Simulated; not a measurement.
# Quasiparticle gap of C4S5O (Pc), part 2 of 3

How far does one-shot GW move the PBE gap of C4S5O (Pc)?

PBE, then G0W0 on it, plane waves, PAW. Known limits of the many-body steps: finite bands, screening cutoff and k mesh; no spin-orbit coupling in G0W0; screening cutoff under 40 eV in some runs.

So far: Set-up; Relaxing the structure.

**3. The PBE band structure**

Level of this step: DFT, PBE, plane waves, PAW; PAW set soft_1.

Levels along a band path and on the mesh show where this functional puts the band edges.

Input file input.yaml:

```yaml
crystal:
  lattice:
    - [3.9638, 0.0, 0.0]
    - [0.0, 11.0211, 0.0]
    - [-2.2503537532, 0.0, 8.5408209769]
  atoms:
    - { symbol: C, position: [0.9954444397, 0.1796739709, 0.3639247569] }
    - { symbol: C, position: [0.9954444397, 0.8203260291, 0.8639247569] }
    - { symbol: C, position: [0.4303161322, 0.201707041, 0.6372972353] }
    - { symbol: C, position: [0.4303161322, 0.798292959, 0.1372972353] }
    - { symbol: C, position: [0.7934383888, 0.3409955639, 0.8579692616] }
    - { symbol: C, position: [0.7934383888, 0.6590044361, 0.3579692616] }
    - { symbol: C, position: [0.3676703384, 0.3173331213, 0.5811982461] }
    - { symbol: C, position: [0.3676703384, 0.6826668787, 0.0811982461] }
    - { symbol: S, position: [0.7175656305, 0.1290236316, 0.2041229421] }
    - { symbol: S, position: [0.7175656305, 0.8709763684, 0.7041229421] }
    - { symbol: S, position: [0.2162793335, 0.0863359043, 0.5167550488] }
    - { symbol: S, position: [0.2162793335, 0.9136640957, 0.0167550488] }
    - { symbol: S, position: [0.7019628428, 0.181898402, 0.8234195846] }
    - { symbol: S, position: [0.7019628428, 0.818101598, 0.3234195846] }
    - { symbol: S, position: [0.0945683707, 0.3332646569, 0.3947420537] }
    - { symbol: S, position: [0.0945683707, 0.6667353431, 0.8947420537] }
    - { symbol: S, position: [0.5678526524, 0.4359530879, 0.6984529155] }
    - { symbol: S, position: [0.5678526524, 0.5640469121, 0.1984529155] }
    - { symbol: O, position: [-0.010268129, 0.3802644671, 0.9759479553] }
    - { symbol: O, position: [-0.010268129, 0.6197355329, 0.4759479553] }
kpoints:
  mp_grid: { grid: [6, 2, 4] }
  band_path:
    path:
      - [0.0, 0.0, 0.0]
      - [0.0, 0.5, 0.0]
      - [0.0, 0.5, 0.5]
      - [0.0, 0.0, 0.5]
      - [0.0, 0.0, 0.0]
      - [-0.5, 0.0, 0.5]
      - [-0.5, 0.5, 0.5]
      - [0.0, 0.5, 0.0]
      - [-0.5, 0.5, 0.0]
      - [-0.5, 0.0, 0.0]
      - [0.0, 0.0, 0.0]
    npoints: 10
hamiltonian:
  xc: pbe
  pseudopotentials: { kind: paw, paw: { folder: soft_1 } }
scf:
  occupations: { method: fermi_dirac, width: 0.02 }
  n_extra_bands: 10
output:
  eigenvalues: true
  forces: true
  stress: true
  write_density: true
  write_potential: true
  elf: true
  volumetric_format: npy
```

Started as:

```bash
$ dft run input.yaml --threads 2 --pin off --max-ram 92160MiB --backend cuda --events-out ev --progress --plain --runs-dir out --devices 1 --max-vram 13GiB
```

Numbers of over 12 decimals in the logs are rounded to 6 here.

Log:

```text
[...]
GPUs: using 1 of 1 available (devices: 1).
[...]
GPU FFT provider: cuFFT
GPU libraries: cuBLAS 13.8.2, cuFFT 12.4.0, cuSOLVER 12.3.4
Crystal: 20 atoms, lattice volume = 373.109 Å³
Basis set: ecut = 420 eV, 7335 PW (Γ), exchange–correlation on 54×150×120 points (8 copies of the dense FFT grid, shifted against one another)
Bands: 62, of which v1, the nominal top of the filled ones, is band 52 counted from 1 (51 counted from 0)
Symmetry: 2 space group operations
[...]
k-points: 28 of 48 (time reversal used)
[...]
GPU buffer pool allocated for 121500 grid points (all kernels)
[...]
SCF iter   1: F=—  HF=-12165.161881 eV  |F-HF|=—  |Δ(HF+E_count)|=         —  Δρ=7.73e-2  dr2=4.24e1  ethr=3.10e-3  ⟨swp⟩=7.2  Hψ=8960  notcnv=0  defer=2
[...]
SCF iter  12: F=-12155.921324 eV  HF=-12155.921324 eV  |F-HF|=2.17e-8  |Δ(HF+E_count)|=   1.39e-7  Δρ=2.64e-6  dr2=2.68e-8  ethr=9.62e-11  ⟨swp⟩=22.7  Hψ=18588  notcnv=0
SCF 1 converged in 12 iterations: F = -12155.921324 eV  dr2 = 2.68e-8
[...]
NSCF: frozen V_eff on 101 k-points
SCF converged after 12 iterations
Free energy (F): -12155.921324 eV
[...]
Internal energy: -12155.921324 eV  (E = F + TS)
E sigma→0 (E₀):  -12155.921324 eV
Fermi energy:    4.241909 eV
[...]
--- Forces (eV/Å), atoms counted from 1 ---
  atom   1  C     -0.00277676    -0.00884906     0.00054576
  atom   2  C     -0.00277676     0.00884906     0.00054576
  atom   3  C      0.01071837    -0.00752562     0.00452391
  atom   4  C      0.01071837     0.00752562     0.00452391
  atom   5  C     -0.00005834    -0.00743623    -0.01150866
  atom   6  C     -0.00005834     0.00743623    -0.01150866
  atom   7  C      0.00192666     0.00279084    -0.00871260
  atom   8  C      0.00192666    -0.00279084    -0.00871260
  atom   9  S     -0.00063703    -0.00197028    -0.00122794
  atom  10  S     -0.00063703     0.00197028    -0.00122794
  atom  11  S     -0.00086356    -0.00843655    -0.00449189
  atom  12  S     -0.00086356     0.00843655    -0.00449189
  atom  13  S     -0.01271305    -0.00077967    -0.00325794
  atom  14  S     -0.01271305     0.00077967    -0.00325794
  atom  15  S      0.00082031     0.00538844     0.00905125
  atom  16  S      0.00082031    -0.00538844     0.00905125
  atom  17  S      0.00666498     0.00998707     0.01288234
  atom  18  S      0.00666498    -0.00998707     0.01288234
  atom  19  O     -0.00307520     0.00805159     0.00218515
  atom  20  O     -0.00307520    -0.00805159     0.00218515
  max |Σ_I F_I| component: 2.13e-5 eV/Å
--- Stress (GPa, compression-positive) ---
        1.489145       0.000000      -0.039431
        0.000000       1.183153       0.000000
       -0.039432       0.000000       1.382742
  P = ⅓ Tr σ = 1.3517 GPa (13.517 kbar)
--- Band table (eV; the first three rows and the last of 28) ---
  k-point 0: bands = [... 48 lower, 2.5714, 2.9670, 3.0412, 3.0872, 5.6178, 5.6636, 6.3067, 6.3897, ... 6 higher]
  k-point 1: bands = [... 48 lower, 2.6716, 2.9479, 3.1131, 3.1454, 5.6219, 5.6747, 6.3097, 6.3288, ... 6 higher]
  k-point 2: bands = [... 48 lower, 2.8485, 2.8485, 3.1818, 3.1818, 5.6629, 5.6629, 6.2919, 6.2919, ... 6 higher]
  k-point 27: bands = [... 48 lower, 2.7837, 2.7837, 3.2329, 3.2329, 5.4066, 5.4066, 6.1304, 6.1304, ... 6 higher]
```

The job ended after 21 s (1 × NVIDIA H100 80GB HBM3 (shared by 6 runs) with 2 threads of AMD EPYC 7R13 (Zen 3), shared host; peak memory 1.3 GiB).

Reading the cycles: dr2 is the Hartree energy of the density residual (eV), the measure of convergence; HF is the Harris–Foulkes estimate of the energy, which meets the free energy F at convergence.

This step gave:

- pressure: 1.352 GPa
- filled bands: 52
- gap: 1.582 eV
- valence top at: C_2
- conduction bottom at: Y_2
- least direct gap: 1.653 eV

Over mesh and path the gap is 1.582 eV, from k = (-0.500, 0.500, 0.000) to k = (-0.500, 0.000, 0.000). The least direct gap found is 1.653 eV, at k = (-0.500, 0.250, 0.000).

Electronic bands along the path, in eV, zero at the top of the highest nominally filled band:

```csv
point,band 49,band 50,band 51,band 52,band 53,band 54,band 55,band 56
Γ,-0.87,-0.48,-0.40,-0.36,2.17,2.22,2.86,2.94
halfway,-0.88,-0.53,-0.41,-0.34,2.18,2.21,2.92,2.99
Z,-0.89,-0.57,-0.41,-0.33,2.20,2.20,2.96,3.01
halfway,-0.81,-0.59,-0.34,-0.28,2.20,2.22,2.96,2.97
D,-0.67,-0.67,-0.26,-0.26,2.22,2.22,2.93,2.93
halfway,-0.63,-0.63,-0.26,-0.26,2.22,2.22,2.88,2.88
B,-0.60,-0.60,-0.26,-0.26,2.22,2.22,2.85,2.85
halfway,-0.77,-0.50,-0.33,-0.30,2.18,2.23,2.86,2.88
Γ,-0.87,-0.48,-0.40,-0.36,2.17,2.22,2.86,2.94
halfway,-0.77,-0.49,-0.31,-0.28,1.98,2.19,2.80,2.88
A,-0.59,-0.59,-0.27,-0.27,1.94,1.94,2.77,2.77
halfway,-0.63,-0.63,-0.24,-0.24,1.95,1.95,2.74,2.74
E,-0.66,-0.66,-0.21,-0.21,1.96,1.96,2.68,2.68
halfway,-0.80,-0.58,-0.31,-0.22,2.04,2.12,2.79,2.85
Z,-0.89,-0.57,-0.41,-0.33,2.20,2.20,2.96,3.01
halfway,-0.76,-0.63,-0.27,-0.09,1.88,2.16,2.76,2.84
C2,-0.75,-0.70,-0.17,0.00,1.66,2.05,2.65,2.80
halfway,-0.71,-0.69,-0.18,-0.04,1.62,2.14,2.65,2.83
Y2,-0.68,-0.67,-0.19,-0.08,1.58,2.22,2.70,2.78
halfway,-0.74,-0.53,-0.26,-0.14,1.80,2.29,2.68,2.89
Γ,-0.87,-0.48,-0.40,-0.36,2.17,2.22,2.86,2.94
```

ELF in the bc plane at fractional x = 0.990, with atoms of C and O within 0.2 Å of it. It is the smooth field of the valence electrons, not physical close to the nuclei.

Ten even steps from '_' (0.01) to '@' (0.94), each cell a mean:
```
++..____::::..__..++%%==++%%%%--__::##%%%%%%**====++##%%######
::____==##**==....==######%%**..__++@@@@%%####%%##**%%##++==--
____..**@@%%##==::==**##**++::__..##@@@@**==%%@@**..==**==..__
____::##@@@@%%**====**++==..____..**@@@@##++##%%**..==**--..__
____::**@@@@%%**========::________==%%@@%%**++++**##%%##==::..
..____--++****==::..::::......____..++####==::::==##%%##**++==
..______........________........____..::::..____--++**####**==
__________________________....__________________--++######**::
__::==--..____________________________..________::++****++::__
--##%%%%++::______________________::++****--______::----::____
##@@@@@@##--______..::::..______--##%%%%%%##--______________::
%%@@@@%%##==..__::==****==..____**%%%%##%%%%==______________--
######%%%%##====++##%%%%%%++____**@@##==**##--____::--::____::
--====**%%##**##%%####@@@@%%::__==##%%**##**::..::++##**::____
__..::++**::--%%%%**==%%@@@@==__..==**####++--::++%%@@%%==____
____::++**::--##%%**++@@@@@@--______::++**++====##@@@@@@++..__
__::--**%%%%**++++++##@@@@##..______..--====--==##@@@@%%==____
::++++**##%%**--..--**%%##--______......::....::++****==..____
::**######**==::____::::..______........________......________
..==**####**==..________________......________________________
__..==******--..______....____________________________::==--..
..__..::----..____..++****==..______________________--**%%%%**
++______________..++%%@@%%%%++..______..::::..____..++%%@@@@@@
##..____________..**%%%%##@@%%--____--++**++--..__::**%%@@@@@@
```
Columns run along b (11.0 Å), rows up along c (8.8 Å). Atoms in or near the plane, at fractional coordinates: C at (0.18, 0.36), C at (0.82, 0.86), O at (0.38, 0.98), O at (0.62, 0.48).

Electrostatic potential energy in the bc plane at fractional x = 0.990, with atoms of C and O within 0.2 Å of it. With pseudopotentials it is smooth inside the atoms' cores, unlike the true potential.

Ten even steps from '_' (-38 eV) to '@' (9 eV), each cell a mean:
```
@@@@@@@@@@@@@@@@@@%%--____--@@@@@@@@%%##++++##%%%%%%####**##%%
@@@@@@@@@@@@@@@@@@%%++....**@@@@@@@@##==____==##++::--**##%%%%
@@@@@@@@@@%%%%%%%%%%****##%%@@@@@@@@##::____::++..____==%%%%@@
@@@@@@@@@@%%%%%%@@%%####%%@@@@@@@@@@##--____--++..____++%%@@@@
@@@@@@@@@@@@@@@@@@@@%%%%@@@@@@@@@@@@%%##++++####++::==##%%@@@@
@@@@@@@@@@@@@@@@@@@@@@@@@@@@@@@@@@@@@@@@%%%%%%@@%%%%##%%%%@@@@
@@@@@@@@@@@@@@@@@@@@@@@@@@@@@@@@@@@@@@@@@@@@@@@@@@@@%%%%%%@@@@
@@@@@@@@@@@@@@@@@@@@@@@@@@@@@@@@@@@@@@@@@@@@@@@@@@@@@@@@@@@@@@
@@@@@@@@@@@@@@@@@@@@@@@@@@@@@@@@@@@@@@@@@@@@@@@@@@@@@@@@@@@@@@
@@@@@@@@@@@@@@@@@@@@@@@@@@@@@@@@@@@@@@@@@@@@@@@@@@@@@@@@@@@@@@
@@%%%%%%%%@@@@@@@@@@@@@@@@@@@@@@@@@@##**##@@@@@@@@@@@@@@@@@@@@
@@##****##%%@@@@@@%%%%%%@@@@@@@@@@##::__::%%@@@@@@@@@@@@@@@@@@
%%##****####%%%%%%**++**%%@@@@@@@@**..____**@@@@@@@@@@@@@@@@@@
@@%%####++----****::__::**%%@@@@@@%%--..::##%%@@@@@@@@@@@@@@@@
@@@@%%##::____--==______==%%@@@@@@@@%%****##%%%%%%%%%%@@@@@@@@
@@@@@@##::____--++..__..++%%@@@@@@@@@@%%####%%@@%%%%%%@@@@@@@@
@@@@@@%%**::--####**++**%%@@@@@@@@@@@@@@%%%%@@@@@@@@@@@@@@@@@@
@@@@@@%%####%%%%@@%%%%%%@@@@@@@@@@@@@@@@@@@@@@@@@@@@@@@@@@@@@@
@@@@@@%%%%%%@@@@@@@@@@@@@@@@@@@@@@@@@@@@@@@@@@@@@@@@@@@@@@@@@@
@@@@@@@@@@@@@@@@@@@@@@@@@@@@@@@@@@@@@@@@@@@@@@@@@@@@@@@@@@@@@@
@@@@@@@@@@@@@@@@@@@@@@@@@@@@@@@@@@@@@@@@@@@@@@@@@@@@@@@@@@@@@@
@@@@@@@@@@@@@@@@@@@@@@@@@@@@@@@@@@@@@@@@@@@@@@@@@@@@@@@@@@@@@@
@@@@@@@@@@@@@@@@@@@@@@****%%@@@@@@@@@@@@@@@@@@@@@@@@@@%%%%%%@@
@@@@@@@@@@@@@@@@@@@@++....==@@@@@@@@@@@@%%%%@@@@@@@@%%##**##%%
```
Columns run along b (11.0 Å; values clipped at the 3rd and 97th percentile), rows up along c (8.8 Å). Atoms in or near the plane, at fractional coordinates: C at (0.18, 0.36), C at (0.82, 0.86), O at (0.38, 0.98), O at (0.62, 0.48).

(Continued in part 3 of 3.)

[Paths, hosts, dates, memory and timing lines, banners, echoed tables and standing remarks are left out of the program output.]

[Logs are printed without paths, hosts, clocks, repeated set-up lines and the standing remarks that a program may print on its own settings, such as how far it seeks lower states.]

[Runs of the session that timed out or met a known fault of the program may be left out.]

[Cells called generated may have been cut or substituted from an entry of the Crystallography Open Database or the Materials Project.]

[Hosts, paths, dates, database ids (printed as entryN), source tags and the programs' standing remarks are cut or masked in the printed files.]

[Where an RPA ε∞ is given, it is that of the G0W0 mesh and is not shown converged in it. Names of k-points follow the symmetry that the program found, which can be lower than the space group named. Band edges on a path are those of the sampled points; other points can move an edge, and change direct to indirect where valleys lie close.]

[Hybrid gaps are those of their k-mesh and are not shown converged in it.]
